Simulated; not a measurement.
## The I–V curve of a Ag/LiF/Ag junction

Wanted: I(V) for Ag/LiF/Ag. Both electrodes are Ag fcc(001); the barrier is LiF rock salt(001) (non-polar). In the first transport cell, after relaxation, the nearest pair of electrode and barrier is Ag–F at 2.96 Å, along the normal, too long for a bond, at the lower face and Ag–F at 2.96 Å, along the normal, too long for a bond, at the upper one. A gap without bonds adds to the barrier. All share a net of side 2.934 Å, which strains the lower electrode by +0.0 % and the barrier by +1.9 %, against typed lattice constants near PBE's. The first steps treat the bulk electrodes alone.

Calculated with an electronic-structure code; PBE DFT, plane waves, PAW files, in the first sound run; inputs show where later runs differ.

**1. Set-up**

It takes space group Fm-3m (No. 225, cubic). The conventional cell has a = 4.150 Å, b = 4.150 Å, c = 4.150 Å, α = 90.00°, β = 90.00°, γ = 90.00°. Nearest to Ag lie 12 Ag at 2.93 Å.

As a file:

```cif
data_structure
_symmetry_space_group_name_H-M 'P 1'
_symmetry_Int_Tables_number 1
_cell_length_a 2.9340
_cell_length_b 2.9340
_cell_length_c 4.1505
_cell_angle_alpha 90.000
_cell_angle_beta 90.000
_cell_angle_gamma 90.000
_cell_volume 35.73
loop_
_atom_site_label
_atom_site_type_symbol
_atom_site_fract_x
_atom_site_fract_y
_atom_site_fract_z
_atom_site_occupancy
Ag1 Ag 0.00000 0.00000 0.00000 1
Ag2 Ag 0.50000 0.50000 0.50000 1
```

**2. Layer spacing of the electrode**

The electrode is held to the junction's net and relaxed along the normal; its spacing is used for the ideal lead layers.

Input file input.yaml:

```yaml
crystal:
  lattice:
    - [2.934, 0.0, 0.0]
    - [0.0, 2.934, 0.0]
    - [0.0, 0.0, 4.1504881856]
  atoms:
    - { symbol: Ag, position: [0.0, 0.0, 0.0] }
    - { symbol: Ag, position: [0.5, 0.5, 0.5] }
kpoints:
  mp_grid: { grid: [12, 12, 8] }
scf:
  occupations: { method: fermi_dirac, width: 0.1 }
  max_iter: 150
hamiltonian:
  xc: pbe
relax:
  f_tol: 0.01
  max_steps: 40
  cell: { fix: [a, b, angles] }
```

Started as:

```console
$ dft run input.yaml --threads 4 --pin off --max-ram 20480MiB --backend cpu --events-out ev --progress --plain --runs-dir out
```

Numbers of over 12 decimals in the logs are rounded to 6 here.

The program printed:

```text
Engine: dft, aarch64-unknown-linux-gnu
Pseudopotentials: kind: paw
Pseudopotential: Ag, paw, valence charge 19, recommended cutoff 420 eV (normal), Ag.paw
Functional definition: PBE
  parameter kappa = 0.804
  parameter beta = 0.066725
  exchange = pbe_x(kappa = kappa, mu = beta*pi^2/3)
  correlation = pbe_c(beta = beta)
Crystal: 2 atoms, lattice volume = 35.729 Å³
Basis set: ecut = 420 eV, 681 PW (Γ), exchange–correlation on 40×40×60 points (8 copies of the dense FFT grid, shifted against one another)
Bands: 23, of which v1, the nominal top of the filled ones, is band 19 counted from 1 (18 counted from 0)
Symmetry: 32 space group operations
Space group: I4/mmm (ITA 139), of the structure as read, at distance tolerance 3.3e-5 Å
k-points: 140 of 1152
Non-local potential: Ag, projectors of the file, l = 0: 3, l = 1: 2, l = 2: 2, l = 3: 1
PAW form: soft (Blöchl's): semilocal exchange-correlation on the pseudo side does not see the compensation charge
PAW one-centre angular grid: Ag, 590 points (default); XC on 64 Gauss nodes
Initial density: superposition of atomic densities (neutral atoms: chi_scale 0, normalization atom), corrected by the library's trained network
Initial wavefunctions: pseudopotential atomic-orbital guess
Functional: x = pbe(κ = 0.804, μ = 0.219515), c = pbe(β = 0.066725)
SCF iter   1: F=—  HF=-15181.114916 eV  |F-HF|=—  |Δ(HF+E_count)|=         —  Δρ=8.57e-4  dr2=5.22e-5  ethr=1.77e-3  ⟨swp⟩=4.6  Hψ=11751  notcnv=0
preconditioner: auto → Kerker (q_TF=auto, 2.756 Å⁻¹)  [metal: Δε(μ)=0.065 eV  Ē_g=10.919 eV  σ=0.100 eV  W_gap=0.16  n_scr=14 (ndim 8)  ℏωp=29.1 eV  f_vac=0.000  D(μ)=0.52/eV (n_scr^D=2)]
SCF iter   2: F=—  HF=-15181.115641 eV  |F-HF|=—  |Δ(HF+E_count)|=   7.25e-4  Δρ=4.70e-4  dr2=1.37e-5  ethr=1.37e-7  ⟨swp⟩=2.8  Hψ=7945  notcnv=0
SCF iter   3: F=—  HF=-15181.115715 eV  |F-HF|=—  |Δ(HF+E_count)|=   7.37e-5  Δρ=8.18e-5  dr2=7.71e-7  ethr=3.60e-8  ⟨swp⟩=2.0  Hψ=4782  notcnv=0
iter 4 did not close the SCF: its close was put off for the readings that it lacked (scf_convergence_deferred on its scf_iter line)
SCF iter   4: F=-15181.115717 eV  HF=-15181.115717 eV  |F-HF|=4.66e-8  |Δ(HF+E_count)|=   2.23e-6  Δρ=1.70e-5  dr2=6.29e-8  ethr=2.03e-9  ⟨swp⟩=2.0  Hψ=4772  notcnv=0
iter 5 did not close the SCF: its close was put off for the readings that it lacked (scf_convergence_deferred on its scf_iter line)
SCF iter   5: F=-15181.115717 eV  HF=-15181.115717 eV  |F-HF|=4.77e-10  |Δ(HF+E_count)|=   5.07e-8  Δρ=4.03e-6  dr2=5.42e-9  ethr=1.66e-10  ⟨swp⟩=2.3  Hψ=4594  notcnv=0
SCF iter   6: F=-15181.115717 eV  HF=-15181.115717 eV  |F-HF|=7.09e-11  |Δ(HF+E_count)|=  8.06e-10  Δρ=9.68e-7  dr2=2.58e-10  ethr=1.43e-11  ⟨swp⟩=1.7  Hψ=8797  notcnv=0
SCF 1 converged in 6 iterations: F = -15181.115717 eV  dr2 = 2.58e-10
  greatest PAW one-centre occupation: 1.000 electrons in one spin orbital (limit 2), on the Ag atom at site 1 (counted from 0), in its partial waves of l = 0
relax step   1: F+E_penalty+E_count = -15181.11571693 eV  Δ(F+E_penalty+E_count) = +0.000e0 eV  max|allowed force component| = 9.318e-30 eV/Å  Δτ_max = 0.0000 Å  P = -0.116 GPa  Ω = 35.729 Å³  fix = [a, b, alpha, beta, gamma]  reactions: a +0.060, b +0.060 GPa  (6 SCF iters, dr2 threshold 1.00e-7 eV, accepted)
Crystal: 2 atoms, lattice volume = 35.564 Å³
Basis set: ecut = 420 eV, 673 PW (Γ), exchange–correlation on 40×40×60 points (8 copies of the dense FFT grid, shifted against one another)
Initial density: handed on by an earlier stage of this run
Initial wavefunctions: those handed on with the density
iter 1 solved again at ethr=2.96e-7 eV; its pass at ethr=3.10e-3 eV (dr2=1.13e-4 eV) is discarded
SCF iter   1: F=—  HF=-15181.116048 eV  |F-HF|=—  |Δ(HF+E_count)|=         —  Δρ=4.78e-4  dr2=8.77e-5  ethr=2.96e-7  ⟨swp⟩=2.0  Hψ=15169  notcnv=0
preconditioner: auto → Kerker (q_TF=auto, 2.759 Å⁻¹)  [metal: Δε(μ)=0.077 eV  Ē_g=10.953 eV  σ=0.100 eV  W_gap=0.19  n_scr=14 (ndim 8)  ℏωp=29.2 eV  f_vac=0.000  D(μ)=0.51/eV (n_scr^D=2)]
SCF iter   2: F=—  HF=-15181.116009 eV  |F-HF|=—  |Δ(HF+E_count)|=   3.92e-5  Δρ=1.98e-4  dr2=1.27e-5  ethr=2.31e-7  ⟨swp⟩=2.6  Hψ=5119  notcnv=0
SCF iter   3: F=—  HF=-15181.116006 eV  |F-HF|=—  |Δ(HF+E_count)|=   2.83e-6  Δρ=8.31e-5  dr2=1.87e-6  ethr=3.34e-8  ⟨swp⟩=1.4  Hψ=3524  notcnv=0
SCF iter   4: F=-15181.116006 eV  HF=-15181.116006 eV  |F-HF|=4.39e-9  |Δ(HF+E_count)|=   2.68e-8  Δρ=1.71e-5  dr2=5.90e-8  ethr=5.26e-10  ⟨swp⟩=2.5  Hψ=12642  notcnv=0
SCF 2 converged in 4 iterations: F = -15181.116006 eV  dr2 = 5.90e-8
relax step   2: F+E_penalty+E_count = -15181.11600583 eV  Δ(F+E_penalty+E_count) = -2.889e-4 eV  max|allowed force component| = 9.664e-30 eV/Å  Δτ_max = 0.0000 Å  P = +0.300 GPa  Ω = 35.564 Å³  energy of the carried Pulay correction = +6.643e-5 eV  fix = [a, b, alpha, beta, gamma]  reactions: a +0.432, b +0.432 GPa  (4 SCF iters, dr2 threshold 2.00e-7 eV, accepted)
Initial wavefunctions: pseudopotential atomic-orbital guess (no wavefunctions were taken with the density)
iter 1 solved again at ethr=8.91e-10 eV; its pass at ethr=3.10e-3 eV (dr2=3.39e-7 eV) is discarded
SCF iter   1: F=—  HF=-15181.115957 eV  |F-HF|=—  |Δ(HF+E_count)|=         —  Δρ=2.42e-5  dr2=8.92e-8  ethr=8.91e-10  ⟨swp⟩=4.0  Hψ=22598  notcnv=0
preconditioner: auto → Kerker (q_TF=auto, 2.759 Å⁻¹)  [metal: Δε(μ)=0.078 eV  Ē_g=10.957 eV  σ=0.100 eV  W_gap=0.19  n_scr=14 (ndim 8)  ℏωp=29.2 eV  f_vac=0.000  D(μ)=0.51/eV (n_scr^D=2)]
SCF iter   2: F=—  HF=-15181.115940 eV  |F-HF|=—  |Δ(HF+E_count)|=   1.76e-5  Δρ=1.05e-5  dr2=2.12e-8  ethr=2.35e-10  ⟨swp⟩=2.6  Hψ=5972  notcnv=0
SCF iter   3: F=—  HF=-15181.115940 eV  |F-HF|=—  |Δ(HF+E_count)|=   1.21e-8  Δρ=4.71e-6  dr2=6.30e-9  ethr=5.58e-11  ⟨swp⟩=1.2  Hψ=3617  notcnv=0
SCF iter   4: F=—  HF=-15181.115940 eV  |F-HF|=—  |Δ(HF+E_count)|=   3.18e-9  Δρ=8.91e-7  dr2=1.43e-10  ethr=1.66e-11  ⟨swp⟩=2.2  Hψ=4784  notcnv=0
SCF iter   5: F=-15181.115940 eV  HF=-15181.115940 eV  |F-HF|=0.00e0  |Δ(HF+E_count)|=  9.09e-11  Δρ=1.84e-7  dr2=1.10e-11  ethr=1.00e-12  ⟨swp⟩=5.0  Hψ=13155  notcnv=0
SCF 3 converged in 5 iterations: F = -15181.115940 eV  dr2 = 1.10e-11
relax step   3: F+E_penalty+E_count = -15181.11593984 eV  Δ(F+E_penalty+E_count) = +6.600e-5 eV  max|allowed force component| = 6.360e-30 eV/Å  Δτ_max = 0.0000 Å  P = +0.302 GPa  Ω = 35.564 Å³  fix = [a, b, alpha, beta, gamma]  reactions: a +0.433, b +0.433 GPa  stress off target by 3.95e-2 GPa on what of the cell is left free  SCF on the basis re-selected at this cell (its energy is not comparable with the rows above)  (5 SCF iters)
basis re-selected at this cell: Δ(F+E_penalty+E_count) = +6.600e-5 eV, ΔP = +0.001 GPa vs the last step (what re-selecting the basis moved, of the pressure what is left beyond the Pulay correction that the steps carried, after the strain that the cell walked since its last selection, with what the two solves' SCF thresholds leave and, on support functions, any second-order correction that the steps lacked; it is no m [...]
SCF converged after 5 iterations
Free energy (F): -15181.115940 eV
Harris-Foulkes:  -15181.115940 eV  (|F-HF|=0.00e0)
Internal energy: -15181.098721 eV  (E = F + TS)
E sigma→0 (E₀):  -15181.107330 eV
Entropy (-TS):   -0.017219 eV (-8.609 meV/atom)
Fermi energy:    16.473327 eV
--- Per-component energies (eV) ---
  E_band       = -499.085145
  E_kinetic    = 1054.025971
  E_local      = -4518.154260  (includes V_loc(G=0)·N_el)
  E_nonlocal   = 160.055924
  E_hartree    = 2048.726264
  E_xc         = -369.496441
  E_vxc        = -469.464780  (∫ρ·V_xc dr)
  E_paw        = -7804.007693  (= ΣΔE_a)
  E_vpaw       = -823.001052  (= ΣTr[D̂ρ^β])
  E_aug_tail   = 0.000658  (compensation charges beyond the density's cutoff)
  E_ewald      = -5752.249143
  E_smearing   = -0.017219  (= −TS)
  E_closure    = 0.000000  (closes the sum)
  Σ components = -15181.115940   (vs F -15181.115940, Δ=0.00e0)
--- Forces (eV/Å), atoms counted from 1 ---
  atom   1  Ag     0.00000000     0.00000000     0.00000000
  atom   2  Ag     0.00000000     0.00000000     0.00000000
  max |Σ_I F_I| component: 2.51e-29 eV/Å
--- Stress (GPa, compression-positive) ---
        0.432696       0.000000       0.000000
       -0.000000       0.432696       0.000000
        0.000000       0.000000       0.039457
  P = ⅓ Tr σ = 0.3016 GPa (3.016 kbar)
--- Relaxed structure (2 steps of the walk, 2 accepted, 1 SCFs on fresh bases) ---
  F+E_penalty+E_count = -15181.11593984 eV   max|allowed force component| = 6.360e-30 eV/Å   (the final SCF, on the basis selected at the relaxed cell)
  cell:  # Å, volume = 35.5641 Å³
    - [2.934, 0, 0.0]
    - [0, 2.934, 0.0]
    - [0.0, 0.0, 4.131352]
  atoms:
    - { symbol: Ag, position: [0.0, 0.0, 0.0] }
    - { symbol: Ag, position: [0.5, 0.5, 0.5] }
```

It took 4.3 s on 4 threads of Arm Neoverse V1, shared host; peak memory 0.39 GiB.

Step by step:

```tsv
step	energy less that of the first step (eV)	largest force component (eV/Å)	pressure (GPa)	volume (Å³)
1	0.0000	0.0000	-0.12	35.73
2	-0.0003	0.0000	0.30	35.56
3*	-0.0002	0.0000	0.30	35.56
```

Relaxation steps marked * repeat the geometry before them on a plane-wave basis chosen anew for their cell, so energy and pressure can jump there.

Forces are held to the 32 operations that the run works with; a distortion that breaks them can't arise in this run.

```tsv
cell as run	before	after	change
a (Å)	2.934	2.934	+0.0 %
b (Å)	2.934	2.934	+0.0 %
c (Å)	4.150	4.131	-0.5 %
volume (Å³/atom)	17.86	17.78	-0.5 %
```

Final coordinates:

```xyz
2
Lattice="2.9340 0.0000 0.0000 0.0000 2.9340 0.0000 0.0000 0.0000 4.1314" Properties=species:S:1:pos:R:3 pbc="T T T"
Ag    0.0000    0.0000    0.0000
Ag    1.4670    1.4670    2.0657
```

This step gave:

- free energy: -15181.1159 eV
- Fermi energy: 16.47 eV
- pressure: 0.3016 GPa

(Part 1 of 4 ends here.)

[Logs are printed without paths, hosts, clocks, repeated set-up lines and the standing remarks that a program may print on its own settings, such as how far it seeks lower states.]

[Hosts, paths, dates, database ids (printed as entryN), source tags and the programs' standing remarks are cut or masked in the printed files.]
